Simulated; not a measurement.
# linear Cs chain: period, moment and channels by functional, part 2 of 4

Aim: how far do the period, the moment and the conductance of the linear Cs chain depend on the functional, the datasets and spin-orbit coupling, and at what cost?

DFT PBE, plane waves, PAW; relaxation of a chain's period (the session's first sound run).

So far. Step 2 (Relaxation of atoms and period, level PBE, cutoff 420 …): The cell's length comes to 4.961 Å with no moment.

**3. Bands of the perfect wire, level PBE, cutoff 420 eV**

This step: DFT PBE, plane waves, PAW; channels and complex bands of a perfect chain.

At the relaxed period the Bloch states of the perfect chain are found at each energy: those that move forward count the open channels, and those that decay describe how a disturbance dies away inside the wire itself. An energy step of 0.035 eV is under the 0.039 eV that the program asks for its thermal average at 300 K.

input.yaml

```yaml
crystal:
  lattice:
    - [7.5, 0.0, 0.0]
    - [0.0, 7.5, 0.0]
    - [0.0, 0.0, 4.9610534131]
  atoms:
    - { symbol: Cs, position: [0.5, 0.5, 0.0] }
kpoints:
  mp_grid: { grid: [1, 1, 17] }
  band_path: { path: ["Γ", Z], npoints: 60 }
scf:
  occupations: { method: fermi_dirac, width: 0.05 }
hamiltonian:
  xc: pbe
output:
  transmission:
    e_range: [-2, 2]
    de: 0.035
    kmesh: [1, 1]
    reduced_basis: true
    leads: [[0, 0]]
  dos: { projected: true, e_range: [-6, 4] }
  write_potential: true
  write_density: true
  volumetric_format: npy
  elf: true
```

On the command line:

```sh
dft run input.yaml --threads 4 --pin off --max-ram 8192MiB --backend cpu --events-out ev --progress --plain --runs-dir out
```

Numbers of over 12 decimals in the logs are rounded to 6 here.

Output:

```text
[...]
Crystal: 1 atoms, lattice volume = 279.059 Å³
Basis set: ecut = 420 eV, 5465 PW (Γ)
Bands: 9, of which v1, the nominal top of the filled ones, is band 5 counted from 1 (4 counted from 0)
Symmetry: 16 space group operations
[...]
k-points: 9 of 17
[...]
SCF iter   1: F=—  HF=-5670.765877 eV  |F-HF|=—  |Δ(HF+E_count)|=         —  Δρ=1.33e-3  dr2=4.04e-2  ethr=1.77e-3  ⟨swp⟩=6.2  Hψ=681  notcnv=0
[...]
SCF iter   6: F=-5670.771094 eV  HF=-5670.771094 eV  |F-HF|=1.19e-8  |Δ(HF+E_count)|=   8.45e-8  Δρ=1.19e-6  dr2=8.83e-9  ethr=1.11e-9  ⟨swp⟩=4.7  Hψ=370  notcnv=0
SCF 1 converged in 6 iterations: F = -5670.771094 eV  dr2 = 8.83e-9
[...]
NSCF: frozen V_eff on 61 k-points
transmission: 7 of 42 steps passed
transmission: 14 of 42 steps passed
[...]
transmission: 42 of 42 steps passed
SCF converged after 6 iterations
Free energy (F): -5670.771094 eV
[...]
Internal energy: -5670.762212 eV  (E = F + TS)
E sigma→0 (E₀):  -5670.766653 eV
Entropy (-TS):   -0.008882 eV (-8.882 meV/atom)
Fermi energy:    -0.725202 eV
[...]
--- Band table (eV; the first three rows and the last of 9) ---
[...]
--- Transmission ---
  basis      : 497 plane waves across, 7 finite elements along
  points     : 1, standing for a mesh of 1 x 1
  filling    : by the input's occupations and mesh, since the crystals that have channels conduct as metals do. If one of these is a semiconductor, that mesh has misplaced its level
  energies   : 115 from -2.000000 to 1.990000 eV about the Fermi level, 0.035000 eV apart; the leads are filled to 0.000000 eV, and channels, transmission and decay are at -0.005000 eV
  crystal 0  : Cs1, at the sites [0, 0], period 4.9611 Å: whole cells are its period
    offset         : up to 0.0000 Å between an atom of the period and one for which it stands
    filled         : 4.8 meV under the level at which it is neutral
    channels       : 1.000000e0 a spin
    conductance    : 1.3774e14 S/m² at 300 K; may be off by some 0.0 % by where its bands' edges are placed, 0.0 % from the distance to neutral
```

Wall time 12 s (4 threads of Arm Neoverse V2, shared host); peak memory 0.52 GiB; 42 s of CPU time.

The column dr2 measures how far the density is from self-consistency, as an energy; F and HF (Harris–Foulkes) agree once it is small.

This step gave:

| Property | Result |
| --- | --- |
| energy at zero smearing | -5670.7667 eV |
| channels at the energy nearest the Fermi level, one spin | 1 |
| conductance of the lead as this run defines it | 1.0000 G₀ |
| band gap | 0 eV |

The open channels of the lead, one spin by energy, zero at the Fermi level:

```csv
energy (eV),"open channels of the lead, one spin"
-0.600,0
-0.390,1
-0.215,1
-0.005,1
0.205,1
0.415,1
0.590,1
0.800,1
1.010,1
1.185,0
1.395,1
1.605,2
1.815,3
```

The slowest values at each energy, most degenerate partners merged, listed up to 1.5 1/Å. Im kz of the slowest decaying states against energy, zero at the Fermi level:

```csv
energy (eV),decay 1 (Å⁻¹),decay 2 (Å⁻¹),decay 3 (Å⁻¹),decay 4 (Å⁻¹)
-2.000,0.463,0.806,0.844,1.01
-1.790,0.436,0.775,0.826,0.980
-1.615,0.411,0.748,0.810,0.955
-1.405,0.376,0.715,0.790,0.925
-1.195,0.335,0.682,0.769,0.894
-0.985,0.285,0.649,0.747,0.861
-0.810,0.230,0.620,0.728,0.833
-0.600,0.131,0.586,0.704,0.798
-0.390,0.551,0.678,0.761,0.997
-0.215,0.522,0.656,0.728,0.971
-0.005,0.486,0.628,0.687,0.940
0.205,0.448,0.597,0.643,0.907
0.415,0.409,0.564,0.596,0.872
0.590,0.374,0.534,0.553,0.842
0.800,0.329,0.495,0.496,0.804
1.010,0.277,0.430,0.451,0.764
1.185,0.0231,0.224,0.366,0.409
1.395,0.135,0.267,0.349,0.683
1.605,0.0829,0.271,0.632,0.704
1.815,0.147,0.576,0.660,0.770
```

Electronic bands along the path, in eV, zero at the Fermi level:

```csv
point,band 5,band 6,band 7,band 8
Γ,-0.50,1.51,1.63,2.56
halfway,0.00,1.93,2.02,2.21
Z,1.12,1.35,1.90,1.90
```

The electronic bands as a text plot (rows in eV, shown from -0.5 to 2.1 only):

```
    2.0 |                           ***************
    1.9 |                       *******          ****************
    1.8 |                  ********                 **
    1.7 |         **********                          ***
    1.6 |**************                                  **
    1.5 |*******                                           ***
    1.4 |                                                     ***
    1.3 |
    1.2 |
    1.1 |                                                    ****
    1.0 |                                                  **
    0.8 |                                               ***
    0.7 |                                             **
    0.6 |                                          ***
    0.5 |                                        **
    0.4 |                                      **
    0.3 |                                   ***
    0.2 |                                ***
    0.1 |                             ***
    0.0 |                          ***
   -0.1 |                      ****
   -0.2 |                  ****
   -0.3 |             *****
   -0.4 |*************
         Γ                                                      Z
```

ELF in the ca plane at fractional y = 0.500, with atoms of Cs within 0.2 Å of it. It is the smooth field of the valence electrons, not physical close to the nuclei.

Ten even steps from '_' (0.02) to '@' (0.90), each cell a mean:
```
**##%%%%@@@@@@@@@@@@@@%%####
--==++##%%@@@@@@@@@@##**====
....::--++%%@@@@%%##==::....
______..::++%%%%##==..______
__________::**##==..________
--::..____..--==::______::--
%%##++::____::--..__..--**%%
@@@@%%++..__..::____--##@@@@
##@@@@%%--__....__..++@@@@%%
..++@@@@++..__..__::##@@%%::
__==@@@@++..__..__::##@@##..
==##@@%%==..__..__::**@@@@**
@@@@@@##::__....__..==%%@@@@
@@%%##--..__..::..__::++%%@@
++++--..____::--..____..==++
....______::==**--..______..
________..==##%%**::..______
____..::==##%%@@%%++--..____
::::--++##%%@@@@@@%%**==--::
++**##%%@@@@@@@@@@@@%%##****
##%%%%@@@@@@@@@@@@@@@@%%%%##
```
Columns run along c (5.0 Å), rows up along a (7.5 Å). Atoms in or near the plane, at fractional coordinates: Cs at (0.00, 0.50).

Electrostatic potential energy in the ca plane at fractional y = 0.500, with atoms of Cs within 0.2 Å of it. With pseudopotentials it is smooth inside the atoms' cores, unlike the true potential.

Values in eV, 21 rows by 14 columns, each cell a mean:
```
  2   2   2   2   2   2   2   2   2   2   2   2   2   2
  2   2   2   2   2   2   2   2   2   2   2   2   2   2
  1   1   2   2   2   2   2   2   2   2   2   2   1   1
  1   1   1   1   1   2   2   2   2   2   1   1   1   1
  0   0   0   1   1   1   2   2   1   1   1   1   0   0
 -2  -2  -1   0   0   1   1   1   1   1   0  -1  -1  -2
 -7  -6  -3  -2   0   0   1   1   1   0  -1  -2  -4  -7
-22 -18 -10  -4  -1   0   1   1   0  -1  -2  -6 -13 -20
-28 -28 -21  -8  -3  -1   0   0   0  -1  -4 -13 -25 -28
-25 -27 -26 -13  -4  -1   0   0   0  -2  -6 -20 -28 -26
-24 -26 -27 -14  -4  -1   0   0   0  -2  -7 -21 -28 -25
-27 -28 -24 -11  -3  -1   0   0   0  -2  -5 -17 -27 -27
-27 -24 -15  -6  -2   0   0   1   0  -1  -3  -9 -19 -26
-13 -10  -6  -3  -1   0   1   1   1   0  -1  -4  -7 -12
 -4  -3  -2  -1   0   1   1   1   1   1   0  -1  -2  -3
 -1  -1   0   0   1   1   1   1   1   1   1   0   0  -1
  0   1   1   1   1   2   2   2   2   1   1   1   1   0
  1   1   1   1   2   2   2   2   2   2   2   1   1   1
  2   2   2   2   2   2   2   2   2   2   2   2   2   2
  2   2   2   2   2   2   2   2   2   2   2   2   2   2
  2   2   2   2   2   2   2   2   2   2   2   2   2   2
```
Columns run along c (5.0 Å; values clipped at the 3rd and 97th percentile), rows up along a (7.5 Å). Atoms in or near the plane, at fractional coordinates: Cs at (0.00, 0.50).

Valence density in the ca plane at fractional y = 0.500, with atoms of Cs within 0.2 Å of it. It is the smooth field of the valence electrons, not physical close to the nuclei.

Ten even steps from '_' (0.0 e/Å³) to '@' (1.1 e/Å³), each cell a mean:
```
____________________________
____________________________
____________________________
____________________________
____________________________
____________________________
::..____________________..::
##++--..______________..==**
@@@@**::____________..==%%@@
--%%@@==..__________::**@@**
..##@@==..__________::**@@==
##@@%%--____________..++@@@@
@@##==..______________::**%%
==--..________________..::--
..__________________________
____________________________
____________________________
____________________________
____________________________
____________________________
____________________________
```
Columns run along c (5.0 Å), rows up along a (7.5 Å). Atoms in or near the plane, at fractional coordinates: Cs at (0.00, 0.50).

By hand: the program gives 1.3774 × 10^14 S/m² over the cell's cross-section of 56.25 Å² = 5.625 × 10^-19 m², so one cell conducts 7.748 × 10^-5 S. Divided by G0 = 2e²/h = 7.748 × 10^-5 S this is 1.000 G0, a resistance of 12.9 kΩ.

At the computed energy nearest the Fermi level there are 1 channel a spin, and the thermal average gives 1.000 G₀.

**4. The relaxed wire, cutoff 500 eV**

This step: DFT r2SCAN, plane waves, PAW; relaxation of a chain's period.

The relaxation is repeated under another functional. r2SCAN also reads the kinetic-energy density; it often gives larger moments and wider gaps than PBE, at a higher cost. Against the first PBE run of this kind, the cutoff is 500 eV against 420.

input.yaml

```yaml
crystal:
  lattice:
    - [7.5, 0.0, 0.0]
    - [0.0, 7.5, 0.0]
    - [0.0, 0.0, 4.5384]
  atoms:
    - { symbol: Cs, position: [0.5, 0.5, 0.0], spin: 0.5 }
magnetization:
  spin_polarized: true
kpoints:
  mp_grid: { grid: [1, 1, 18] }
scf:
  occupations: { method: fermi_dirac, width: 0.05 }
hamiltonian:
  xc: r2scan
relax:
  cell: { fix: [a, b, alpha, beta, gamma] }
  max_steps: 60
```

Output:

```text
[...]
Crystal: 1 atoms, lattice volume = 255.285 Å³
Basis set: ecut = 500 eV, 6473 PW (Γ), exchange–correlation on 240×240×144 points (64 copies of the dense FFT grid, shifted against one another)
Bands: 9, of which v1, the nominal top of the filled ones, is band 5 counted from 1 (4 counted from 0)
Symmetry: 16 space group operations
[...]
-0.514182       0.000000       0.000000
        0.000000      -0.514182       0.000000
        0.000000       0.000000       0.007474
  P = ⅓ Tr σ = -0.3403 GPa (-3.403 kbar)
--- Relaxed structure (5 steps of the walk, 5 accepted, 1 SCFs on fresh bases) ---
[...]
cell:  # Å, volume = 284.8181 Å³
    - [7.5, 0.0, 0.0]
    - [0.0, 7.5, 0.0]
    - [0.0, 0.0, 5.063433]
  atoms:
    - { symbol: Cs, position: [0.5, 0.5, 0.0] }
[key lines of the parts left out:]
SCF converged after 6 iterations
Magnetization: 0.0002 μB (4.5001 up, 4.4999 down)
Free energy (F): -5685.959832 eV
Fermi energy:    -0.745379 eV
```

Run time: 29 s. Hardware: 4 threads; peak memory 1.1 GiB.

The steps of the relaxation:

```csv
step,energy less that of the first step (eV),largest force component (eV/Å),pressure (GPa),volume (Å³)
1,0.0000,0.0000,-0.28,255.28
2,-0.0030,0.0000,-0.28,256.62
3,-0.0229,0.0000,-0.31,269.06
4,-0.0305,0.0000,-0.34,280.90
5,-0.0311,0.0000,-0.34,284.82
6*,-0.0311,0.0000,-0.34,284.82
```

Relaxation steps marked * repeat the geometry before them on a plane-wave basis chosen anew for their cell, so energy and pressure can jump there.

```csv
cell as run,before,after,change
c (Å),4.538,5.063,+11.6 %
```

The relaxed structure:

```xyz
1
Lattice="7.5000 0.0000 0.0000 0.0000 7.5000 0.0000 0.0000 0.0000 5.0634" Properties=species:S:1:pos:R:3
Cs    3.7500    3.7500    0.0000
```

The cell's length comes to 5.063 Å, +2.1 % against the first run, with no moment.

The cell grew by 11.6 % in its periodic edges.

**5. The wire at its relaxed period, level r2SCAN, cutoff 500 eV**

This step: DFT r2SCAN, plane waves, PAW; channels and complex bands of a perfect chain.

The channels are counted again under r2SCAN, at the period that it gave. Its window is narrower, to save time.

input.yaml

```yaml
crystal:
  lattice:
    - [7.5, 0.0, 0.0]
    - [0.0, 7.5, 0.0]
    - [0.0, 0.0, 5.0634328542]
  atoms:
    - { symbol: Cs, position: [0.5, 0.5, 0.0] }
kpoints:
  mp_grid: { grid: [1, 1, 16] }
  band_path: { path: ["Γ", Z], npoints: 60 }
scf:
  occupations: { method: fermi_dirac, width: 0.05 }
hamiltonian:
  xc: r2scan
output:
  transmission:
    e_range: [-0.7, 0.7]
    de: 0.035
    kmesh: [1, 1]
    reduced_basis: true
    leads: [[0, 0]]
  dos: { projected: true, e_range: [-6, 4] }
```

Output:

```text
[...]
Crystal: 1 atoms, lattice volume = 284.818 Å³
Basis set: ecut = 500 eV, 7219 PW (Γ), exchange–correlation on 240×240×160 points (64 copies of the dense FFT grid, shifted against one another)
Bands: 9, of which v1, the nominal top of the filled ones, is band 5 counted from 1 (4 counted from 0)
Symmetry: 16 space group operations
[...]
k-points: 9 of 16
[...]
Fermi energy:    -0.749222 eV
[...]
--- Band table (eV; the first three rows and the last of 9) ---
[...]
--- Transmission ---
  basis      : 593 plane waves across, 7 finite elements along
  points     : 1, standing for a mesh of 1 x 1
[...]
crystal 0  : Cs1, at the sites [0, 0], period 5.0634 Å: whole cells are its period
[...]
filled         : 0.9 meV over the level at which it is neutral
    channels       : 1.000000e0 a spin
[...]
[key lines of the parts left out:]
SCF converged after 7 iterations
Free energy (F): -5685.959276 eV
```

The job ended after 1.9 min (4 threads; peak memory 2.2 GiB).

Table of open channels of the lead, one spin by energy, zero at the Fermi level:

energy (eV), open channels of the lead, one spin and a bar:
```
   -0.700       0.00 
   -0.665       0.00 
   -0.595       0.00 
   -0.560       0.00 
   -0.490       1.00 ##############################
   -0.455       1.00 ##############################
   -0.420       1.00 ##############################
   -0.350       1.00 ##############################
   -0.315       1.00 ##############################
   -0.280       1.00 ##############################
   -0.210       1.00 ##############################
   -0.175       1.00 ##############################
   -0.105       1.00 ##############################
   -0.070       1.00 ##############################
   -0.035       1.00 ##############################
    0.000       1.00 ##############################
    0.035       1.00 ##############################
    0.070       1.00 ##############################
    0.105       1.00 ##############################
    0.175       1.00 ##############################
    0.210       1.00 ##############################
    0.280       1.00 ##############################
    0.315       1.00 ##############################
    0.350       1.00 ##############################
    0.420       1.00 ##############################
    0.455       1.00 ##############################
    0.490       1.00 ##############################
    0.560       1.00 ##############################
    0.595       1.00 ##############################
    0.665       1.00 ##############################
    0.700       1.00 ##############################
```

At the computed energy nearest the Fermi level there are 1 channel a spin, and the thermal average gives 1.000 G₀.

**6. The relaxed wire**

This step: DFT PBEsol, plane waves, PAW; relaxation of a chain's period.

The relaxation is repeated under another functional. PBEsol weakens PBE's gradient terms and usually lands between LDA and PBE.

input.yaml

```yaml
crystal:
  lattice:
    - [7.5, 0.0, 0.0]
    - [0.0, 7.5, 0.0]
    - [0.0, 0.0, 4.5384]
  atoms:
    - { symbol: Cs, position: [0.5, 0.5, 0.0], spin: 0.5 }
magnetization:
  spin_polarized: true
kpoints:
  mp_grid: { grid: [1, 1, 18] }
scf:
  occupations: { method: fermi_dirac, width: 0.05 }
hamiltonian:
  xc: pbesol
relax:
  cell: { fix: [a, b, alpha, beta, gamma] }
  max_steps: 60
```

Output:

```text
[...]
Crystal: 1 atoms, lattice volume = 255.285 Å³
Basis set: ecut = 420 eV, 5023 PW (Γ), exchange–correlation on 108×108×64 points (8 copies of the dense FFT grid, shifted against one another)
Bands: 9, of which v1, the nominal top of the filled ones, is band 5 counted from 1 (4 counted from 0)
Symmetry: 16 space group operations
[...]
-0.495164       0.000000       0.000000
        0.000000      -0.495164       0.000000
        0.000000       0.000000       0.002469
  P = ⅓ Tr σ = -0.3293 GPa (-3.293 kbar)
--- Relaxed structure (5 steps of the walk, 5 accepted, 1 SCFs on fresh bases) ---
[...]
cell:  # Å, volume = 274.6959 Å³
    - [7.5, 0.0, 0.0]
    - [0.0, 7.5, 0.0]
    - [0.0, 0.0, 4.883482]
  atoms:
    - { symbol: Cs, position: [0.5, 0.5, 0.0] }
[key lines of the parts left out:]
SCF converged after 5 iterations
Magnetization: -0.0000 μB (4.5000 up, 4.5000 down)
Free energy (F): -5585.759216 eV
Fermi energy:    -0.718594 eV
```

Wall time 5.4 s (4 threads); peak memory 0.48 GiB; 20 s of CPU time.

Step by step:

```csv
step,energy less that of the first step (eV),largest force component (eV/Å),pressure (GPa),volume (Å³)
1,0.0000,0.0000,-0.27,255.28
2,-0.0016,0.0000,-0.28,256.26
3,-0.0139,0.0000,-0.32,268.70
4,-0.0151,0.0000,-0.33,273.51
5,-0.0152,0.0000,-0.33,274.70
6*,-0.0152,0.0000,-0.33,274.70
```

Relaxation steps marked * repeat the geometry before them on a plane-wave basis chosen anew for their cell, so energy and pressure can jump there.

```csv
cell as run,before,after,change
c (Å),4.538,4.883,+7.6 %
```

The relaxed structure:

```cif
data_structure
_symmetry_space_group_name_H-M 'P 1'
_symmetry_Int_Tables_number 1
_cell_length_a 7.5000
_cell_length_b 7.5000
_cell_length_c 4.8835
_cell_angle_alpha 90.000
_cell_angle_beta 90.000
_cell_angle_gamma 90.000
_cell_volume 274.70
loop_
_atom_site_label
_atom_site_type_symbol
_atom_site_fract_x
_atom_site_fract_y
_atom_site_fract_z
_atom_site_occupancy
Cs1 Cs 0.50000 0.50000 0.00000 1
```

The cell's length comes to 4.883 Å, -1.6 % against the first run, with no moment.

The cell grew by 7.6 % in its periodic edges.

**7. The perfect wire, level PBEsol, cutoff 420 eV**

This step: DFT PBEsol, plane waves, PAW; channels and complex bands of a perfect chain.

The channels are counted again under PBEsol, at the period that it gave.

input.yaml

```yaml
crystal:
  lattice:
    - [7.5, 0.0, 0.0]
    - [0.0, 7.5, 0.0]
    - [0.0, 0.0, 4.883482144]
  atoms:
    - { symbol: Cs, position: [0.5, 0.5, 0.0] }
kpoints:
  mp_grid: { grid: [1, 1, 17] }
  band_path: { path: ["Γ", Z], npoints: 60 }
scf:
  occupations: { method: fermi_dirac, width: 0.05 }
hamiltonian:
  xc: pbesol
output:
  transmission:
    e_range: [-2, 2]
    de: 0.035
    kmesh: [1, 1]
    reduced_basis: true
    leads: [[0, 0]]
  dos: { projected: true, e_range: [-6, 4] }
```

Output:

```text
[...]
Crystal: 1 atoms, lattice volume = 274.696 Å³
Basis set: ecut = 420 eV, 5369 PW (Γ)
Bands: 9, of which v1, the nominal top of the filled ones, is band 5 counted from 1 (4 counted from 0)
Symmetry: 16 space group operations
[...]
k-points: 9 of 17
[...]
Fermi energy:    -0.729313 eV
[...]
--- Band table (eV; the first three rows and the last of 9) ---
[...]
--- Transmission ---
  basis      : 497 plane waves across, 7 finite elements along
  points     : 1, standing for a mesh of 1 x 1
[...]
crystal 0  : Cs1, at the sites [0, 0], period 4.8835 Å: whole cells are its period
[...]
filled         : 6.3 meV under the level at which it is neutral
    channels       : 1.000000e0 a spin
[...]
[key lines of the parts left out:]
SCF converged after 7 iterations
Free energy (F): -5585.759053 eV
```

Elapsed: 12 s, on 4 threads; peak memory 0.52 GiB.

Table of open channels of the lead, one spin by energy, zero at the Fermi level:

```csv
energy (eV),"open channels of the lead, one spin"
-0.600,0
-0.495,1
-0.390,1
-0.285,1
-0.215,1
-0.110,1
-0.005,1
0.100,1
0.205,1
0.310,1
0.415,1
0.485,1
0.590,1
0.695,1
0.800,1
0.905,1
1.010,1
1.115,1
1.185,0
1.290,0
1.395,1
1.500,2
1.605,2
1.710,3
1.815,3
1.885,5
```

At the computed energy nearest the Fermi level there are 1 channel a spin, and the thermal average gives 1.000 G₀.

[end of part 2 of 4]

[Logs are printed without paths, hosts, clocks, repeated set-up lines and the standing remarks that a program may print on its own settings, such as how far it seeks lower states.]

[Hosts, paths, dates, database ids (printed as entryN), source tags and the programs' standing remarks are cut or masked in the printed files.]
